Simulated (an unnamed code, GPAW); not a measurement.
# A Ag chain with two Mg atoms in line: relaxation, then transmission at several levels

Aim: the conductance of a Ag chain with two Mg atoms in line after relaxation, and whether geometry, basis or functional moves it most.

Main program and level: GPAW 26.7.0 and the unnamed code; unnamed-code plane waves; relaxation of the junction with the lead ends held; PAW set soft_1, in the first sound run; inputs show where later runs differ.

Report form: the programs' logs are mostly left out.

## (1) Set-up

The cell holds 16 atoms: 14 Ag and 2 Mg. Its edges and angles: a = 9.000 Å, b = 9.000 Å, c = 43.128 Å, α = 90.0°, β = 90.0°, γ = 90.0°. Regions: left lead, 7 atoms (7 Ag); channel, 2 atoms (2 Mg); right lead, 7 atoms (7 Ag). Vacuum lies along a and b. The structure is stacked along c, and the current runs across the ab planes.

## (2) Relaxation

Transmission follows bond lengths closely, so the atoms between the held lead ends are relaxed first, from a slightly shaken start that lets symmetry break.

The input, input.yaml:

```yaml
crystal:
  lattice:
    - [9.0, 0.0, 0.0]
    - [0.0, 9.0, 0.0]
    - [0.0, 0.0, 43.1284]
  atoms:
    - { symbol: Ag, position: [0.5, 0.5, 0.0308381484] }
    - { symbol: Ag, position: [0.5, 0.5, 0.0925144452] }
    - { symbol: Ag, position: [0.5, 0.5, 0.1541907421] }
    - { symbol: Ag, position: [0.5, 0.5, 0.2158670389] }
    - { symbol: Ag, position: [0.5, 0.5, 0.2775433357] }
    - { symbol: Ag, position: [0.4980175877, 0.5021026116, 0.3399426045] }
    - { symbol: Ag, position: [0.5034364058, 0.506059487, 0.4006279927] }
    - { symbol: Mg, position: [0.501813924, 0.4987792611, 0.4642290125] }
    - { symbol: Mg, position: [0.4976538029, 0.5004538745, 0.5341432735] }
    - { symbol: Ag, position: [0.4993617633, 0.5037341669, 0.5995008753] }
    - { symbol: Ag, position: [0.5019078122, 0.5011504081, 0.6606584461] }
    - { symbol: Ag, position: [0.5, 0.5, 0.7224566643] }
    - { symbol: Ag, position: [0.5, 0.5, 0.7841329611] }
    - { symbol: Ag, position: [0.5, 0.5, 0.8458092579] }
    - { symbol: Ag, position: [0.5, 0.5, 0.9074855548] }
    - { symbol: Ag, position: [0.5, 0.5, 0.9691618516] }
kpoints:
  mp_grid: { grid: [1, 1, 2] }
hamiltonian:
  xc: pbe
  pseudopotentials: { kind: paw, paw: { folder: soft_1 } }
scf:
  occupations: { method: fermi_dirac, width: 0.1 }
relax:
  f_tol: 0.03
  max_steps: 80
  constraints: [{ sites: [0, 1, 2, 3, 4, 11, 12, 13, 14, 15] }]
```

The run is started by

```
$ dft run input.yaml --threads 4 --pin off --max-ram 8192MiB --backend cpu --events-out ev --progress --plain --runs-dir out
```

It took 2 min on 4 threads of Arm Neoverse V2, shared host; peak memory 4.9 GiB; 7.9 min of CPU time.

The steps of the relaxation:

```
step  energy less that of the first step (eV)  largest force component (eV/Å)
   1                                   0.0000                          0.6686
   2                                  -0.0808                          0.3327
   3                                  -0.1015                          0.0248
   4                                  -0.1015                          0.0247
   5                                  -0.1018                          0.0044
   6                                  -0.1019                          0.0049
   7                                  -0.1019                          0.0056
   8                                  -0.1034                          0.0118
   9                                  -0.1038                          0.0117
  10                                  -0.1074                          0.0166
```

The atoms that moved most (Å):

```
atom      dx      dy      dz  length
 Ag6  -0.364  -0.144  -0.026   0.392
Ag11   0.202  -0.121  -0.024   0.236
Ag10  -0.049  -0.014  -0.102   0.114
 Mg9   0.007  -0.009   0.079   0.079
 Ag7   0.052  -0.039   0.044   0.079
 Mg8  -0.010  -0.002  -0.059   0.060
```

This step gave:

```
free energy         : -110095.8176 eV
smearing term TS    : 0.2022 eV
symmetry operations : 1
```

The relaxation lowered the energy of the cell by 0.107 eV.

## (3) Plane-wave reference (PBE)

Plane waves give the reference curve, free of the bias of atom-centred orbitals.

This step: unnamed-code plane waves; Landauer transmission by layers, zero bias; PAW set soft_1 (unnamed code).

The input, input.yaml:

```yaml
crystal:
  lattice:
    - [9.0, 0.0, 0.0]
    - [0.0, 9.0, 0.0]
    - [0.0, 0.0, 43.1284]
  atoms:
    - { symbol: Ag, position: [0.5, 0.5, 0.0308381484] }
    - { symbol: Ag, position: [0.5, 0.5, 0.0925144452] }
    - { symbol: Ag, position: [0.5, 0.5, 0.1541907421] }
    - { symbol: Ag, position: [0.5, 0.5, 0.2158670389] }
    - { symbol: Ag, position: [0.5, 0.5, 0.2775433357] }
    - { symbol: Ag, position: [0.4576273323, 0.4860646386, 0.3393492255] }
    - { symbol: Ag, position: [0.5092112505, 0.5016810903, 0.4016558372] }
    - { symbol: Mg, position: [0.5007354431, 0.4985673775, 0.4628606332] }
    - { symbol: Mg, position: [0.4984528824, 0.4994213781, 0.5359642748] }
    - { symbol: Ag, position: [0.4939463321, 0.5021498761, 0.5971356108] }
    - { symbol: Ag, position: [0.5243039243, 0.4876808718, 0.6600947532] }
    - { symbol: Ag, position: [0.5, 0.5, 0.7224566643] }
    - { symbol: Ag, position: [0.5, 0.5, 0.7841329611] }
    - { symbol: Ag, position: [0.5, 0.5, 0.8458092579] }
    - { symbol: Ag, position: [0.5, 0.5, 0.9074855548] }
    - { symbol: Ag, position: [0.5, 0.5, 0.9691618516] }
kpoints:
  mp_grid: { grid: [1, 1, 2] }
hamiltonian:
  xc: pbe
  pseudopotentials: { kind: paw, paw: { folder: soft_1 } }
scf:
  occupations: { method: fermi_dirac, width: 0.1 }
output:
  transmission:
    leads: [[0, 1]]
    e_range: [-2, 2]
    de: 0.025
    kmesh: [1, 1]
    reduced_basis: true
  write_potential: true
  write_density: true
  volumetric_format: npy
  elf: true
```

Elapsed: 95 s, on 4 threads; peak memory 5.1 GiB.

Numbers from this step:

| Item | Value |
| --- | --- |
| free energy | -110095.8178 eV |
| lead level | 0 eV from the Fermi level |
| transmission at the Fermi level (one spin) | 0.9606 |
| open channels of the lead at the Fermi level (one spin) | 1 |
| step of the potential along the lead | 4.4 meV |
| offset of the lead | 0 Å |
| filling of the lead less its bulk value, in size | 11.5 meV |
| conductance | 0.9602 G₀ |

One spin. The transmission, zone mean by energy, zero at the Fermi level:

energy (eV), transmission, zone mean and a bar:
```
   -2.000      0.000 
   -1.900      0.000 
   -1.800      0.000 
   -1.700      0.000 
   -1.600      0.000 
   -1.500      0.000 
   -1.400      0.000 
   -1.300      0.000 
   -1.200      0.000 
   -1.100      0.369 ###########
   -1.000      0.996 ##############################
   -0.900      0.998 ##############################
   -0.825      0.999 ##############################
   -0.800      0.999 ##############################
   -0.700      0.998 ##############################
   -0.600      0.995 ##############################
   -0.500      0.991 ##############################
   -0.400      0.986 ##############################
   -0.300      0.982 #############################
   -0.200      0.977 #############################
   -0.100      0.970 #############################
    0.000      0.961 #############################
    0.100      0.947 ############################
    0.200      0.930 ############################
    0.300      0.911 ###########################
    0.400      0.890 ###########################
    0.500      0.870 ##########################
    0.600      0.852 ##########################
    0.700      0.836 #########################
    0.800      0.822 #########################
    0.900      0.810 ########################
    1.000      0.800 ########################
    1.100      0.793 ########################
    1.200      0.787 ########################
    1.300      0.781 #######################
    1.400      0.776 #######################
    1.500      0.731 ######################
    1.525      0.931 ############################
    1.600      0.795 ########################
    1.700      0.790 ########################
    1.800      0.789 ########################
    1.900      0.789 ########################
    2.000      0.789 ########################
```

One spin. Table of open channels, zone mean by energy, zero at the Fermi level:

```
energy (eV)  open channels, zone mean
     -2.000                         3
     -1.900                         1
     -1.800                         1
     -1.700                         0
     -1.600                         0
     -1.500                         0
     -1.400                         0
     -1.300                         0
     -1.200                         0
     -1.100                         1
     -1.000                         1
     -0.900                         1
     -0.800                         1
     -0.700                         1
     -0.600                         1
     -0.500                         1
     -0.400                         1
     -0.300                         1
     -0.200                         1
     -0.100                         1
      0.000                         1
      0.100                         1
      0.200                         1
      0.300                         1
      0.400                         1
      0.500                         1
      0.600                         1
      0.700                         1
      0.800                         1
      0.900                         1
      1.000                         1
      1.100                         1
      1.200                         1
      1.300                         1
      1.400                         1
      1.500                         1
      1.600                         1
      1.700                         1
      1.800                         1
      1.900                         1
      2.000                         1
```

Crystal 0, spin -, k parallel (0, 0); distinct values, listed up to 1.5 1/Å. The Im kz of the slowest decaying states by energy, zero at the Fermi level:

```
energy (eV)  decay 1 (Å⁻¹)  decay 2 (Å⁻¹)  decay 3 (Å⁻¹)  decay 4 (Å⁻¹)
     -2.000          0.584          0.773           1.34           1.35
     -1.800          0.191          0.191          0.513          0.869
     -1.600          0.195          0.280          0.280          0.431
     -1.400          0.294          0.330          0.339           1.00
     -1.200          0.186          0.368          0.382          0.382
     -1.000          0.416          0.430           1.09           1.09
     -0.800          0.442          0.484           1.13           1.13
     -0.600          0.463          0.463          0.531           1.16
     -0.400          0.479          0.479          0.573           1.16
     -0.200          0.491          0.612           1.14           1.19
      0.000          0.500          0.646           1.12           1.17
      0.200          0.505          0.677           1.09           1.15
      0.400          0.507          0.706           1.07           1.13
      0.600          0.506          0.731           1.04           1.11
      0.800          0.502          0.755           1.01           1.10
      1.000          0.495          0.776          0.986           1.08
      1.200          0.484          0.796          0.958           1.06
      1.400          0.471          0.814          0.929           1.04
      1.600          0.454          0.830          0.899           1.03
      1.800          0.433          0.845          0.868           1.01
      2.000          0.408          0.836          0.859          0.978
```

Crystal 0, spin -, k parallel (0, 0). Table of Re kz of states that move upwards by energy, zero at the Fermi level:

```
energy (eV)  channel 1 (Å⁻¹)  channel 2 (Å⁻¹)  channel 3 (Å⁻¹)
     -2.000           -0.109           -0.109            0.938
     -1.900            0.995                -                -
     -1.800             1.08                -                -
     -1.700                -                -                -
     -1.600                -                -                -
     -1.500                -                -                -
     -1.400                -                -                -
     -1.300                -                -                -
     -1.200                -                -                -
     -1.100           0.0418                -                -
     -1.000            0.193                -                -
     -0.900            0.269                -                -
     -0.800            0.326                -                -
     -0.700            0.374                -                -
     -0.600            0.415                -                -
     -0.500            0.452                -                -
     -0.400            0.485                -                -
     -0.300            0.515                -                -
     -0.200            0.543                -                -
     -0.100            0.569                -                -
      0.000            0.593                -                -
      0.100            0.616                -                -
      0.200            0.638                -                -
      0.300            0.658                -                -
      0.400            0.678                -                -
      0.500            0.696                -                -
      0.600            0.714                -                -
      0.700            0.731                -                -
      0.800            0.748                -                -
      0.900            0.764                -                -
      1.000            0.780                -                -
      1.100            0.795                -                -
      1.200            0.809                -                -
      1.300            0.824                -                -
      1.400            0.838                -                -
      1.500            0.851                -                -
      1.600            0.865                -                -
      1.700            0.878                -                -
      1.800            0.891                -                -
      1.900            0.903                -                -
      2.000            0.916                -                -
```

The electrostatic potential energy of an electron (with the applied field's), less the Fermi level, planar mean oscillates, so the rows of the table below give means over windows of 2.73 Å about each position, cut where the curve ends. Its first 14 maxima inside the range that stand out by 2 % of the span (Å: eV): 2.6: 4.82, 5.3: 4.82, 7.9: 4.80, 10.6: 4.75, 13.2: 4.63, 16.0: 4.34, 18.4: 3.74, 21.6: 3.29, 24.6: 3.74, 27.2: 4.37, 29.9: 4.65, 32.5: 4.75, 35.2: 4.80, 37.8: 4.82. Its first 14 minima: 1.3: 3.76, 4.0: 3.76, 6.8: 3.75, 9.3: 3.72, 12.1: 3.63, 14.8: 3.44, 17.5: 3.01, 20.0: 1.49, 23.1: 1.51, 25.6: 3.03, 28.3: 3.45, 31.1: 3.64, 33.8: 3.72, 36.4: 3.75.

Table of electrostatic potential energy of an electron (with the applied field's), less the Fermi level, planar mean by z; means over each step:

z (Å), electrostatic potential energy of an electron (with the applied field's), less the Fermi level, planar mean (eV) and a bar from the least value:
```
     1.36       4.26 ##############################
     4.09       4.26 ##############################
     6.82       4.24 ##############################
     9.55       4.20 #############################
    12.28       4.11 ###########################
    15.01       3.89 #######################
    17.74       3.39 ##############
    20.47       2.59 
    23.20       2.66 #
    25.93       3.56 #################
    28.66       3.98 #########################
    31.39       4.15 ############################
    34.12       4.22 #############################
    36.85       4.24 ##############################
    39.58       4.25 ##############################
    42.31       4.09 ###########################
```

The valence density, planar mean oscillates, so the rows of the table below give means over windows of 2.73 Å about each position, cut where the curve ends. Its first 14 maxima inside the range that stand out by 2 % of the span (Å: e/Å³): 1.3: 0.238, 4.0: 0.238, 6.6: 0.238, 9.3: 0.238, 11.9: 0.238, 14.7: 0.238, 17.3: 0.235, 20.0: 0.163, 23.1: 0.162, 25.7: 0.239, 28.5: 0.239, 31.2: 0.238, 33.8: 0.238, 36.5: 0.238. Its first 14 minima: 2.7: 0.0114, 5.3: 0.0112, 8.1: 0.0114, 10.6: 0.0112, 13.4: 0.0114, 16.0: 0.0109, 19.1: 0.00979, 21.6: 0.00762, 24.0: 0.00973, 27.2: 0.0107, 29.8: 0.0111, 32.5: 0.0112, 35.1: 0.0114, 37.8: 0.0112.

Valence density, planar mean against z; means over each step:

```
z (Å)  valence density, planar mean (e/Å³)
 1.36                               0.0862
 4.09                               0.0862
 6.82                               0.0863
 9.55                               0.0863
12.28                               0.0864
15.01                               0.0864
17.74                               0.0864
20.47                               0.0433
23.20                               0.0440
25.93                               0.0867
28.66                               0.0863
31.39                               0.0863
34.12                               0.0864
36.85                               0.0864
39.58                               0.0866
42.31                                0.111
```

Valence density in the ca plane at fractional y = 0.486, with atoms of Ag and Mg within 0.2 Å of it. It is the smooth field of the valence electrons, not physical close to the nuclei.

Values in e/Å³, 13 rows by 16 columns, each cell a mean:
```
 0  0  0  0  0  0  0  0  0  0  0  0  0  0  0  0
 0  0  0  0  0  0  0  0  0  0  0  0  0  0  0  0
 0  0  0  0  0  0  0  0  0  0  0  0  0  0  0  0
 0  0  0  0  0  0  0  0  0  0  0  0  0  0  0  0
 0  0  0  0  0  0  0  0  0  0  0  0  0  0  0  0
 1  5  1  0  1  0  5  3  0  3  0  0  2  0  1  4
 1 13  1  5  9  0 10  5  0 12  0  0 12  1  3 12
 0  2  0  4  7  0  1  1  0  1  0  0  1  0  1  3
 0  0  0  0  0  0  0  0  0  0  0  0  0  0  0  0
 0  0  0  0  0  0  0  0  0  0  0  0  0  0  0  0
 0  0  0  0  0  0  0  0  0  0  0  0  0  0  0  0
 0  0  0  0  0  0  0  0  0  0  0  0  0  0  0  0
 0  0  0  0  0  0  0  0  0  0  0  0  0  0  0  0
```
Columns run along c (16.0 Å, from fractional 0.25 to 0.62 of the cell), rows up along a (9.0 Å). Atoms in or near the plane, at fractional coordinates: Ag at (0.28, 0.50), Ag at (0.34, 0.46), Ag at (0.40, 0.51), Mg at (0.46, 0.50), Mg at (0.54, 0.50), Ag at (0.60, 0.49).

ELF in the ca plane at fractional y = 0.486, with atoms of Ag and Mg within 0.2 Å of it. It is the smooth field of the valence electrons, not physical close to the nuclei.

Ten even steps from '0' (0.00) to '9' (0.97), each cell a mean:
```
00000000000000000000000000000000000000000000
00000000000000000000000000000000000000000000
00000000000000000000000000000000000000000000
00000000000000000000000000000000000000000000
00000000000000000000011100000000000000000000
00001000000000000111112222222222222211111110
01111110011110001111223444445555544443322111
11111111111111111122224565567777765555432221
11122211111211111222224652247999742356432222
11233321122222112344324411115999411015422332
12455421123332113455423213322898123313424554
12477531235543213577433122231797132222334675
12466421246864212465424223221897132322334665
12344321245753212344324312213998212214423444
11222211134442111222235631127999621136422332
11122111122322111122235654468888864566422221
11111111111211111112223455566666665554322211
00111111111111100111122222333333333333221111
00000000011111000000111111111111111111111110
00000000000000000000000000000000000000000000
00000000000000000000000000000000000000000000
00000000000000000000000000000000000000000000
00000000000000000000000000000000000000000000
00000000000000000000000000000000000000000000
```
Columns run along c (16.0 Å, from fractional 0.25 to 0.62 of the cell), rows up along a (9.0 Å). Atoms in or near the plane, at fractional coordinates: Ag at (0.28, 0.50), Ag at (0.34, 0.46), Ag at (0.40, 0.51), Mg at (0.46, 0.50), Mg at (0.54, 0.50), Ag at (0.60, 0.49).

Electrostatic potential energy in the ca plane at fractional y = 0.486, with atoms of Ag and Mg within 0.2 Å of it. With pseudopotentials it is smooth inside the atoms' cores, unlike the true potential.

Ten even steps from '0' (-31 eV) to '9' (2 eV), each cell a mean:
```
99999999999999999999999999999999999999999999
99999999999999999999999999999999999999999999
99999999999999999999999999999999999999999999
99999999999999999999999999999999999999999999
99999999999999999999999999999999999999999999
99999999999999999999999999999999999999999999
99999999999999999999999999999999999999999999
99999999999999999999999988889999988899999999
99888899999999999877899887778998877788999888
98532589998889997312488864467888764568886435
86101058873247884011158720016888610037861001
84045037720103772054047600005787400006740340
85023047612721684011158610005887500016740230
87311278611412787312488752147888731157862002
99866789841015899877899876678898876678987557
99999999986578999999999988888999888889999889
99999999999999999999999999899999998999999999
99999999999999999999999999999999999999999999
99999999999999999999999999999999999999999999
99999999999999999999999999999999999999999999
99999999999999999999999999999999999999999999
99999999999999999999999999999999999999999999
99999999999999999999999999999999999999999999
99999999999999999999999999999999999999999999
```
Columns run along c (16.0 Å, from fractional 0.25 to 0.62 of the cell; values clipped at the 3rd and 97th percentile), rows up along a (9.0 Å). Atoms in or near the plane, at fractional coordinates: Ag at (0.28, 0.50), Ag at (0.34, 0.46), Ag at (0.40, 0.51), Mg at (0.46, 0.50), Mg at (0.54, 0.50), Ag at (0.60, 0.49).

T at the Fermi level is 0.961 of 1 open channels a spin.

[end of part 1 of 3]

[Logs are printed without paths, hosts, clocks, repeated set-up lines and the standing remarks that a program may print on its own settings, such as how far it seeks lower states.]

[Hosts, paths, dates, database ids (printed as entryN), source tags and the programs' standing remarks are cut or masked in the printed files.]
